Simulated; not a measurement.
## 1T-ZrS2 3 layers, AB: dipole of the cell against applied field, fitted and tested on a withheld row

System: 1T-ZrS2 3 layers, AB, 6 S and 3 Zr in the cell. Cell as run: a = 3.643, b = 3.643, c = 33.059 Å, angles 90.0, 90.0, 120.0°, 9 atoms. From the study “3-layer 1T-ZrS2 (AB) in a perpendicular field”.

Method: plane-wave DFT, PBE-D3(BJ), built-in PAW; response to a field along the normal, atoms held. The program's warnings: xc potential rough in thin density. Semilocal functionals give gaps that are too small, and excitons are not included. Spin-orbit coupling is left out.

Computed values, one withheld:

```tsv
applied field (V/Å)	dipole of the cell (e·Å)
-0.4	-0.3748
-0.3	-0.2804
-0.2	-0.1868
-0.1	-0.0933
-0.05	-0.0466
0	0.0001
0.05	?
0.1	0.0936
0.2	0.1871
0.3	0.2808
0.4	0.3754
```

**Question.** Fit the rows given and predict the dipole of the cell at applied field = 0.05 V/Å.

**Law.** In a weak field the induced dipole is proportional to the field, so the points should lie on a straight line whose intercept is the permanent dipole. In symbols, p = c0 + c1 F, with dipole of the cell in e·Å.

**Fit.** Least squares on 10 rows: the means are -0.005 for F and -0.00449 for the value; the sums about the means are Sxx = 0.60225 and Sxy = 0.564016. So c1 = Sxy/Sxx = 0.936514 and c0 = -0.00449 − c1 × (-0.005) = 1.9257e-4.

```tsv
applied field (V/Å)	computed	fit	computed − fit
-0.4	-0.3748	-0.37441	-0.00039
-0.3	-0.2804	-0.28076	0.00036
-0.2	-0.1868	-0.18711	0.00031
-0.1	-0.0933	-0.09346	0.00016
-0.05	-0.0466	-0.04663	0.00003
0	0.0001	0.00019	-0.00009
0.1	0.0936	0.09384	-0.00024
0.2	0.1871	0.18750	-0.00040
0.3	0.2808	0.28115	-0.00035
0.4	0.3754	0.37480	0.00060
```

The slope, 0.937 e Å²/V, is the response of the cell; times 14.40 eV Å it is a polarisability volume α of 13.5 Å³. Over the cell's area of 11.49 Å², 4πα/A = 14.7 Å, which in a slab model is d (1 − 1/ε).

**Prediction.** At applied field = 0.05 V/Å the law predicts 0.04702 e·Å. The computed value is 0.0468 e·Å, 0.00022 below the prediction. The row lies between fitted rows, so this is an interpolation. The miss is smaller than the rms residual of the fit, 0.00033.

Wall times in the study that this comes from, which may hold more runs than are used here (PBE-D3(BJ), ZrS2, 9 atoms, k-mesh 18×18×1, cutoff 420 eV), all on 4 threads of Arm Neoverse V1, shared host:

| run | runs | wall time |
| --- | --- | --- |
| SCF, bands and DOS | 1 | 36 s |
| SCF and bands | 10 | 36 to 40 s each |

[Logs are printed without paths, hosts, clocks, repeated set-up lines and the standing remarks that a program may print on its own settings, such as how far it seeks lower states.]

[Hosts, paths, dates, database ids (printed as entryN), source tags and the programs' standing remarks are cut or masked in the printed files.]

[Maps of the electrostatic potential energy from the program leave out the sawtooth potential of an applied field or a dipole correction, so their vacuum need not be flat; planar profiles and work functions include it.]
